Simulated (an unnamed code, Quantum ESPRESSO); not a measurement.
# Ir(100), 3 layers, 2×2 cell, C on a top site: simulated STM images, part 3 of 4

Wanted: constant-height and constant-current maps of Ir(100), 3 layers, 2×2 cell, C on a top site.

Quantum ESPRESSO 7.5; plane-wave DFT, PBE, GBRV ultrasoft pseudopotentials; geometry and cross-check by the unnamed code with PAW datasets.

So far. Step 2 (Geometry from the unnamed code): The relaxation lowers the energy by 143 meV an atom. Held were the atoms numbered 1, 2, 3 and 4; the forces quoted are those on the free ones. Step 4 (Potential by pp.x): The vacuum slopes by 37 meV/Å, alike on both sides: the field of the images of an uncorrected polar slab, so these levels are no clean work functions.

### 5. Denser mesh at fixed density

An energy window needs more k-points and empty bands than the ground state, and tightly converged tails in the vacuum.

The input, nscf.in:

```
&control
  prefix = 'nscf'
  outdir = './out'
  pseudo_dir = './pseudo'
  calculation = 'nscf'
/
&system
  ibrav = 0
  nat = 13
  ntyp = 2
  ecutwfc = 40
  ecutrho = 200
  occupations = 'smearing'
  smearing = 'gaussian'
  degauss = 0.01
  nbnd = 105
/
&electrons
  conv_thr = 1e-09
  mixing_beta = 0.4
  electron_maxstep = 120
  mixing_mode = 'local-TF'
  diago_full_acc = .true.
/
ATOMIC_SPECIES
  Ir  192.2170  ir_pbe_v1.2.uspp.F.UPF
  C   12.0110  c_pbe_v1.2.uspp.F.UPF
CELL_PARAMETERS angstrom
  5.43058007950000 0.00000000000000 0.00000000000000
  0.00000000000000 5.43058007950000 0.00000000000000
  0.00000000000000 0.00000000000000 20.84000000000000
ATOMIC_POSITIONS crystal
  Ir  0.000000000000 0.000000000000 0.359884836900
  Ir  0.000000000000 0.500000000000 0.359884836900
  Ir  0.500000000000 0.000000000000 0.359884836900
  Ir  0.500000000000 0.500000000000 0.359884836900
  Ir  0.247206082063 0.247206082063 0.449388406012
  Ir  0.247206082063 0.752793917937 0.449388406012
  Ir  0.752793917937 0.247206082063 0.449388406012
  Ir  0.752793917937 0.752793917937 0.449388406012
  Ir  -0.000000000000 0.000000000000 0.552144408379
  Ir  0.000000000000 0.500000000000 0.538857601349
  Ir  0.500000000000 0.000000000000 0.538857601349
  Ir  0.500000000000 0.500000000000 0.536907709503
  C   -0.000000000000 0.000000000000 0.634786539331
K_POINTS automatic
  8 8 1 0 0 0
```

Run with:

```console
> cp -r out/scf.save out/nscf.save
> cp out/scf.xml out/nscf.xml
> OMP_NUM_THREADS=1 mpirun -n 4 pw.x -nk 1 -in nscf.in > nscf.out
```

The program printed:

```text
[banner, memory and clock lines left out]
Program PWSCF v.7.5 starts
[citation notice left out]

[...]
Message from routine setup:
[...]
bravais-lattice index     =            0
     lattice parameter (alat)  =      10.2623  a.u.
     unit-cell volume          =    4147.5035 (a.u.)^3
     number of atoms/cell      =           13
     number of atomic types    =            2
     number of electrons       =       184.00
     number of Kohn-Sham states=          105
     kinetic-energy cutoff     =      40.0000  Ry
     charge density cutoff     =     200.0000  Ry
     Exchange-correlation= SLA  PW   PBE  PBE
                           (   1   4   3   4   0   0   0)

[...]
PseudoPot. # 1 for Ir read from file:
     ./pseudo/ir_pbe_v1.2.uspp.F.UPF
     Pseudo is Ultrasoft + core correction, Zval = 15.0
     Generated by new atomic code, or converted to UPF format
     Using radial grid of  983 points,  7 beta functions with:
                l(1) =   0
                l(2) =   0
                l(3) =   1
                l(4) =   1
                l(5) =   1
                l(6) =   2
                l(7) =   2
     Q(r) pseudized with  8 coefficients,  rinner =    1.400   1.400   1.400
                                                       1.400   1.400

     PseudoPot. # 2 for C  read from file:
     ./pseudo/c_pbe_v1.2.uspp.F.UPF
     Pseudo is Ultrasoft + core correction, Zval =  4.0
     Generated by new atomic code, or converted to UPF format
     Using radial grid of  721 points,  4 beta functions with:
                l(1) =   0
                l(2) =   0
                l(3) =   1
                l(4) =   1
     Q(r) pseudized with  8 coefficients,  rinner =    1.100   1.100   1.100

     atomic species   valence    mass     pseudopotential
     Ir               15.00   192.21700     Ir( 1.00)
     C                 4.00    12.01100     C ( 1.00)

      8 Sym. Ops. (no inversion) found

[...]
number of k points=    15  Gaussian smearing, width (Ry)=  0.0100
[...]
Dense  grid:   198109 G-vectors     FFT dimensions: (  48,  48, 180)

     Smooth grid:   141863 G-vectors     FFT dimensions: (  45,  45, 160)

     The potential is recalculated from file :
     ./out/nscf.save/charge-density

     negative rho (up, down):  3.756E+00 0.000E+00
     Starting wfcs are  148 randomized atomic wfcs

     Band Structure Calculation
     Davidson diagonalization with overlap

     ethr =  5.43E-13,  avg # of iterations = 58.1

     End of band structure calculation

          k = 0.0000 0.0000 0.0000 ( 17739 PWs)   bands (ev):

   -47.2505 -47.1288 -47.1193 -47.0771 -47.0771 -46.8989 -46.8989 -46.8710
   -46.7769 -46.6575 -46.6575 -46.6057 -46.5895 -46.5491 -46.5491 -46.3136
   -46.3136 -46.2529 -46.2529 -46.2170 -46.2170 -46.0187 -45.9391 -45.9237
   -45.9237 -45.9170 -45.9146 -45.9042 -45.9042 -45.8747 -45.8742 -45.8742
   -45.8705 -45.8705 -45.8461 -45.8417  -7.5522  -6.5912  -4.3717  -4.3717
    -4.2669  -4.1872  -4.1367  -4.0665  -3.9015  -3.7795  -3.6270  -3.4508
    -3.4508  -2.3866  -2.3100  -2.2845  -2.1393  -1.6676  -1.6676  -1.1761
    -1.1761  -1.0651  -0.8896  -0.8686  -0.8686  -0.5185  -0.5076  -0.5076
    -0.4982  -0.4898  -0.2619  -0.2166  -0.2166  -0.1609   0.5563   0.7134
     0.7134   1.1882   1.1962   1.3043   1.6283   1.6283   1.7798   2.1084
     2.2427   2.2427   2.5101   2.5611   2.5611   2.6242   2.8439   2.8938
     3.1228   3.1228   3.2870   3.3077   3.4699   3.4924   3.5536   3.5536
     3.9310   3.9310   3.9441   4.3135   4.6099   4.7662   5.0110   5.0423
     5.1615

          k = 0.0000 0.1250 0.0000 ( 17729 PWs)   bands (ev):

   -47.2491 -47.1243 -47.1076 -47.0781 -47.0622 -46.8977 -46.8932 -46.8686
   -46.7843 -46.6749 -46.6554 -46.6216 -46.5977 -46.5448 -46.5426 -46.3088
   -46.2987 -46.2524 -46.2399 -46.2186 -46.2081 -46.0156 -45.9433 -45.9339
   -45.9230 -45.9179 -45.9147 -45.9114 -45.9037 -45.8895 -45.8849 -45.8752
   -45.8748 -45.8706 -45.8457 -45.8423  -7.5245  -6.5103  -4.4200  -4.2573
    -4.1914  -4.1020  -4.0525  -4.0040  -3.8393  -3.7086  -3.5692  -3.4311
    -3.3918  -2.4338  -2.3041  -2.1775  -2.0949  -1.7021  -1.6582  -1.2540
    -1.1978  -1.1066  -1.0042  -0.9952  -0.8680  -0.7512  -0.4788  -0.4648
    -0.4524  -0.3009  -0.2809  -0.1788  -0.1391  -0.0709   0.4717   0.5779
     0.6658   1.2025   1.2406   1.3261   1.4204   1.7282   1.7309   1.9446
     2.0258   2.3254   2.3675   2.4012   2.5330   2.6054   2.7100   2.8634
     2.9518   3.0713   3.1778   3.1794   3.3271   3.4692   3.4814   3.5827
     3.8497   3.9482   4.0254   4.1720   4.2071   4.3917   4.7974   5.1600
     5.2737

[...]
the Fermi energy is     2.8475 ev
     (compare with:     2.8703 eV, computed in scf)

[...]
```

Hardware: 4 MPI ranks of Arm Neoverse V2, shared host.

Read from the output:

- Fermi energy: 2.848 eV

```tsv
routine	calls
PWSCF	1
electrons	1
c_bands	1
cegterg	51
h_psi	938
vloc_psi	938
fftw	109934
h_psi:calbec	938
calbec	938
add_vuspsi	938
s_psi	938
cdiaghg	887
g_psi	872
init_run	1
```

### 6. States from -0.5 to 0 eV

plot_num = 10 sums |ψ|² between emin and emax. In the Tersoff-Hamann picture the current is taken as proportional to this sum, best at low bias; filled states show at negative sample bias.

The input, ildos0.in:

```
&inputpp
  prefix = 'nscf'
  outdir = './out'
  filplot = 'ildos0.dat'
  plot_num = 10
  emin = 2.3475
  emax = 2.8475
/
```

Run with:

```console
> OMP_NUM_THREADS=1 mpirun -n 4 pp.x -in ildos0.in > ildos0.out
```

The program printed:

```text
[banner, memory and clock lines left out]
Program POST-PROC v.7.5 starts

          URL

     ./out/nscf.save/

     IMPORTANT: XC functional enforced from input :
     Exchange-correlation= PBE
                           (   1   4   3   4   0   0   0)
     Any further DFT definition will be discarded
     Please, verify this is what you really want

     negative rho (up, down):  3.756E+00 0.000E+00

     Calling punch_plot, plot_num =  10
     Writing data to file  ildos0.dat
     Message from routine chdens:
     namelist plot not found or invalid, exiting
```

This step gave:

* corrugation, -0.5 to 0 eV, current set at 2.5 Å: 1.231 Å
* decay constant κ of the states from -0.5 to 0 eV (the density falls as exp(−2κz)): 1.338 Å⁻¹

Window -0.5 to 0 eV. Planar mean of the window's density against height over the top atom:

```tsv
height over the top atom (Å)	planar mean of the window's density (e/Å³)
1.50	4.8e-4
1.70	2.8e-4
1.90	1.7e-4
2.10	9.8e-5
2.30	5.8e-5
2.50	3.4e-5
2.70	2.0e-5
2.90	1.2e-5
3.10	6.9e-6
3.30	3.9e-6
3.50	2.2e-6
3.70	1.3e-6
3.90	8.6e-7
4.10	6.2e-7
4.30	4.0e-7
4.50	1.8e-7
4.70	-3.1e-9
4.90	-6.9e-8
```

Density over a1 and a2. Window -0.5 to 0 eV about the Fermi level; constant height, 2.5 Å over the top atom.

Values in units of 1e-4 e/Å³, 12 rows by 16 columns, each cell a mean:
```
1.5 1.3 1.0 0.7 0.4 0.3 0.2 0.1 0.1 0.2 0.2 0.4 0.6 0.9 1.2 1.5
1.1 1.0 0.8 0.5 0.3 0.2 0.2 0.1 0.1 0.1 0.2 0.3 0.5 0.7 1.0 1.1
0.7 0.6 0.5 0.4 0.3 0.2 0.1 0.1 0.1 0.1 0.2 0.2 0.3 0.4 0.6 0.7
0.4 0.3 0.3 0.2 0.2 0.1 0.1 0.1 0.1 0.1 0.1 0.1 0.2 0.3 0.3 0.4
0.2 0.2 0.2 0.1 0.1 0.1 0.1 0.1 0.1 0.1 0.1 0.1 0.1 0.2 0.2 0.2
0.2 0.1 0.1 0.1 0.1 0.1 0.1 0.1 0.1 0.1 0.1 0.1 0.1 0.1 0.1 0.2
0.2 0.1 0.1 0.1 0.1 0.1 0.1 0.1 0.1 0.1 0.1 0.1 0.1 0.1 0.1 0.2
0.2 0.2 0.2 0.1 0.1 0.1 0.1 0.1 0.1 0.1 0.1 0.1 0.1 0.2 0.2 0.2
0.4 0.4 0.3 0.3 0.2 0.1 0.1 0.1 0.1 0.1 0.1 0.2 0.2 0.3 0.4 0.4
0.8 0.7 0.6 0.4 0.3 0.2 0.1 0.1 0.1 0.1 0.2 0.2 0.4 0.5 0.7 0.8
1.3 1.1 0.9 0.6 0.4 0.2 0.2 0.1 0.1 0.2 0.2 0.3 0.5 0.8 1.0 1.2
1.6 1.4 1.1 0.7 0.4 0.3 0.2 0.2 0.1 0.2 0.2 0.4 0.6 1.0 1.3 1.5
```
Columns: a1 from 0 to 0.979; rows upwards: a2 from 0 to 0.979.

Tip height over the top atom over a1 and a2. Window -0.5 to 0 eV about the Fermi level; constant current, set by the mean density at 2.5 Å.

Ten even steps from '_' (1.80 Å) to '@' (3.01 Å), each cell a mean:
```
@@@@@@@@%%%%####**++==----::::::::::--==++++**##%%%%@@@@@@@@
@@@@@@@@%%%%####**++==----::::::::::----++++**####%%%%@@@@@@
@@@@%%%%%%####**++++==--::::......::::--==++**####%%%%%%@@@@
%%%%%%%%####****++==--::::..........::----==++****####%%%%%%
##########****++==--::::..............::--====++****########
**********++====--::::....__________....::----==++++********
++++++++====----::::....______________....::::--====++++++++
========----::::....____________________......::::----======
--------::::......__________________________....::::::------
::::::::......________________________________......::::::::
::::::........__________________________________......::::::
::::::::......__________________________________......::::::
--::::::::::....______________________________....::::::::::
==--------::::......______________________....::::----------
++++======----::::....__________________....::::----======++
******++++====--::::....____________....::::----==++++++****
######******++==----::....________....::::--====++******####
%%%%%%####****++====--::............::::--==++****######%%%%
%%%%%%%%%%####**++==----::........::::--==++++**####%%%%%%%%
@@@@@@%%%%%%##****++==--::::::..::::----==++**####%%%%@@@@@@
@@@@@@@@%%%%####**++==----::::::::::--==++++**##%%%%%%@@@@@@
@@@@@@@@@@%%####**++====--::::::::::--==++****##%%%%@@@@@@@@
```
Columns: a1 from 0 to 0.979; rows upwards: a2 from 0 to 0.979.

Density of the states in the window in the ca plane at fractional y = 0.000, with atoms of Ir and C within 0.2 Å of it.

Ten even steps from '0' (-0.36 Å⁻³) to '9' (0.29 Å⁻³), each cell a mean:
```
55555567757755555556565666665555555555555555
55555556666555555555655555555555555555555555
55555555555555555555555555555555555555555555
55555555555555555555555555555555555555555555
55555556666555555566665555555555555555555555
55555567778755555688876555555555555555555555
55555679709965555791587555555555555555555555
55555678859865555785786555555555555555555555
55555566676655555568766555555555555555555555
55555555555555555556655555555555555555555555
55555555555555555555555555555555555555555555
55555555665555555555555555555555555555555555
55555566777655555556665556655555555555555555
55555567617755555555365666765555555555555555
```
Columns run along c (16.0 Å, from fractional 0.21 to 0.98 of the cell), rows up along a (5.4 Å). Atoms in or near the plane, at fractional coordinates: Ir at (0.36, 0.00), Ir at (0.36, 0.50), Ir at (0.55, 0.00), Ir at (0.54, 0.50), C at (0.63, 0.00).

Shared out to the nearest atoms, the density of the states in the window (by size) has 98 % on Ir; its largest share on one atom is 11 % (Ir4), and it takes 10 of the 13 atoms to pass 80 %.

### 7. Image for the window 0 to 0.5 eV

The input, ildos1.in:

```
&inputpp
  prefix = 'nscf'
  outdir = './out'
  filplot = 'ildos1.dat'
  plot_num = 10
  emin = 2.8475
  emax = 3.3475
/
```

Run with:

```console
> OMP_NUM_THREADS=1 mpirun -n 4 pp.x -in ildos1.in > ildos1.out
```

Hardware: 4 MPI ranks.

This step gave:

```
corrugation, 0 to 0.5 eV, current set at 2.5 Å                                   : 1.110 Å
decay constant κ of the states from 0 to 0.5 eV (the density falls as exp(−2κz)) : 1.364 Å⁻¹
```

Window 0 to 0.5 eV. The planar mean of the window's density by height over the top atom:

```tsv
height over the top atom (Å)	planar mean of the window's density (e/Å³)
1.50	2.9e-4
1.70	1.6e-4
1.90	9.4e-5
2.10	5.4e-5
2.30	3.1e-5
2.50	1.8e-5
2.70	1.0e-5
2.90	6.0e-6
3.10	3.5e-6
3.30	2.0e-6
3.50	1.1e-6
3.70	6.5e-7
3.90	4.1e-7
4.10	2.8e-7
4.30	1.9e-7
4.50	1.0e-7
4.70	2.6e-8
4.90	-1.7e-8
```

Density over a1 and a2. Window 0 to 0.5 eV about the Fermi level; constant height, 2.5 Å over the top atom.

Values in units of 1e-5 e/Å³, 12 rows by 16 columns, each cell a mean:
```
9.2 7.9 6.0 3.9 2.1 1.2 0.8 0.6 0.6 0.7 1.0 1.7 3.2 5.3 7.3 8.9
6.6 5.8 4.4 2.8 1.7 1.0 0.7 0.6 0.6 0.7 0.8 1.4 2.4 3.8 5.4 6.5
3.7 3.3 2.5 1.7 1.2 0.8 0.5 0.4 0.4 0.5 0.7 1.0 1.5 2.2 3.0 3.6
1.6 1.5 1.2 1.0 0.7 0.6 0.5 0.5 0.5 0.5 0.5 0.6 0.9 1.2 1.4 1.6
0.9 0.8 0.7 0.6 0.6 0.5 0.5 0.5 0.5 0.5 0.5 0.5 0.6 0.6 0.8 0.9
0.6 0.5 0.6 0.4 0.5 0.5 0.5 0.6 0.6 0.5 0.5 0.5 0.4 0.5 0.6 0.6
0.7 0.6 0.6 0.4 0.6 0.4 0.5 0.6 0.6 0.5 0.4 0.6 0.4 0.5 0.6 0.7
1.0 0.9 0.8 0.6 0.6 0.5 0.5 0.5 0.5 0.5 0.6 0.5 0.6 0.7 0.9 1.0
2.0 1.9 1.5 1.2 0.7 0.6 0.5 0.5 0.5 0.5 0.6 0.7 1.0 1.4 1.7 1.9
4.4 3.8 2.9 1.9 1.3 0.8 0.5 0.4 0.4 0.5 0.7 1.1 1.7 2.6 3.5 4.3
7.3 6.5 4.9 3.1 1.8 1.0 0.7 0.6 0.6 0.7 0.9 1.5 2.6 4.2 6.0 7.1
9.6 8.2 6.2 4.0 2.2 1.3 0.8 0.6 0.6 0.7 1.1 1.8 3.3 5.4 7.6 9.2
```
Columns: a1 from 0 to 0.979; rows upwards: a2 from 0 to 0.979.

Tip height over the top atom over a1 and a2. Window 0 to 0.5 eV about the Fermi level; constant current, set by the mean density at 2.5 Å.

Values in Å, 12 rows by 16 columns, each cell a mean:
```
3.01 2.98 2.88 2.76 2.57 2.32 2.11 2.04 2.02 2.07 2.24 2.49 2.70 2.84 2.95 3.00
2.91 2.88 2.80 2.66 2.46 2.24 2.05 2.01 2.00 2.03 2.15 2.39 2.60 2.75 2.86 2.91
2.74 2.70 2.61 2.46 2.27 2.09 2.00 1.98 1.98 1.99 2.06 2.20 2.40 2.57 2.67 2.74
2.46 2.42 2.33 2.20 2.08 2.03 2.01 2.01 2.01 2.02 2.01 2.06 2.15 2.29 2.40 2.45
2.16 2.12 2.07 2.02 2.01 2.02 2.02 2.05 2.05 2.03 2.03 2.01 2.01 2.05 2.11 2.15
2.05 2.02 2.01 1.98 2.01 2.02 2.06 2.08 2.08 2.07 2.03 2.01 1.98 1.99 2.01 2.04
2.06 2.03 2.01 1.98 2.01 2.02 2.05 2.08 2.07 2.06 2.03 2.01 1.98 2.00 2.02 2.05
2.22 2.18 2.12 2.06 2.00 2.02 2.03 2.04 2.04 2.03 2.03 2.00 2.03 2.09 2.16 2.21
2.55 2.50 2.40 2.26 2.12 2.03 2.01 2.00 2.00 2.02 2.00 2.09 2.21 2.36 2.47 2.54
2.79 2.75 2.66 2.51 2.33 2.13 2.01 1.99 1.98 2.00 2.08 2.25 2.46 2.62 2.73 2.79
2.95 2.91 2.83 2.69 2.49 2.27 2.06 2.01 2.01 2.04 2.19 2.42 2.63 2.79 2.89 2.94
3.03 2.98 2.90 2.77 2.58 2.33 2.13 2.04 2.04 2.09 2.25 2.50 2.72 2.85 2.96 3.01
```
Columns: a1 from 0 to 0.979; rows upwards: a2 from 0 to 0.979.

### 8. States from -1.5 to 0 eV

The input, ildos2.in:

```
&inputpp
  prefix = 'nscf'
  outdir = './out'
  filplot = 'ildos2.dat'
  plot_num = 10
  emin = 1.3475
  emax = 2.8475
/
```

Run with:

```console
> OMP_NUM_THREADS=1 mpirun -n 4 pp.x -in ildos2.in > ildos2.out
```

Hardware: 4 MPI ranks.

Read from the output:

```
corrugation, -1.5 to 0 eV, current set at 2.5 Å                                   : 1.311 Å
decay constant κ of the states from -1.5 to 0 eV (the density falls as exp(−2κz)) : 1.403 Å⁻¹
```

Window -1.5 to 0 eV. Planar mean of the window's density against height over the top atom:

```tsv
height over the top atom (Å)	planar mean of the window's density (e/Å³)
1.50	0.00115
1.70	6.6e-4
1.90	3.8e-4
2.10	2.2e-4
2.30	1.2e-4
2.50	7.1e-5
2.70	4.1e-5
2.90	2.4e-5
3.10	1.3e-5
3.30	7.4e-6
3.50	4.0e-6
3.70	2.2e-6
3.90	1.5e-6
4.10	1.2e-6
4.30	8.3e-7
4.50	3.7e-7
4.70	-5.0e-8
4.90	-2.5e-7
```

Tip height over the top atom over a1 and a2. Window -1.5 to 0 eV about the Fermi level; constant current, set by the mean density at 2.5 Å.

Ten even steps from '_' (1.74 Å) to '@' (3.04 Å), each cell a mean:
```
@@@@@@@@%%%%####**++==--::::......::::--==++**##%%%%@@@@@@@@
@@@@@@@@%%%%####**++==--::........::::--==++**####%%%%@@@@@@
@@@@%%%%%%####**++++--::::..____....::--==++**####%%%%%%%%@@
%%%%%%%%####****++==--::....______....::--==++****####%%%%%%
##########****++==--::....__________..::::--==++****########
**********++====--::....______________..::::--==++++********
++++++++====--::::....__________________..::::----====++++++
======----::::......______________________....::::------====
--::::::::......______________________________......::::::::
............____________________________________..........::
........______________________________________________......
........____________________________________________........
::::::::......__________________________________......::::::
--------::::......__________________________....::::::------
++========--::::....______________________..::::----========
******++++====--::::..________________....::----==++++++****
######******++==----::..____________....::--====++****######
%%%%%%####****++==--::::....______....::--==++++**######%%%%
%%%%%%%%%%####**++==--::....______..::::====++**####%%%%%%%%
@@@@@@%%%%%%##****++==--::..........::--==++**####%%%%@@@@@@
@@@@@@@@%%%%####**++==--::........::::--==++**##%%%%%%@@@@@@
@@@@@@@@@@%%####**++==--::........::--==++++**##%%%%@@@@@@@@
```
Columns: a1 from 0 to 0.979; rows upwards: a2 from 0 to 0.979.

(Continued in part 4 of 4.)

[Logs are printed without paths, hosts, clocks, repeated set-up lines and the standing remarks that a program may print on its own settings, such as how far it seeks lower states.]

[Hosts, paths, dates, database ids (printed as entryN), source tags and the programs' standing remarks are cut or masked in the printed files.]

[Maps of the electrostatic potential energy from the unnamed code leave out the sawtooth potential of an applied field or a dipole correction, so their vacuum need not be flat; planar profiles and work functions include it.]
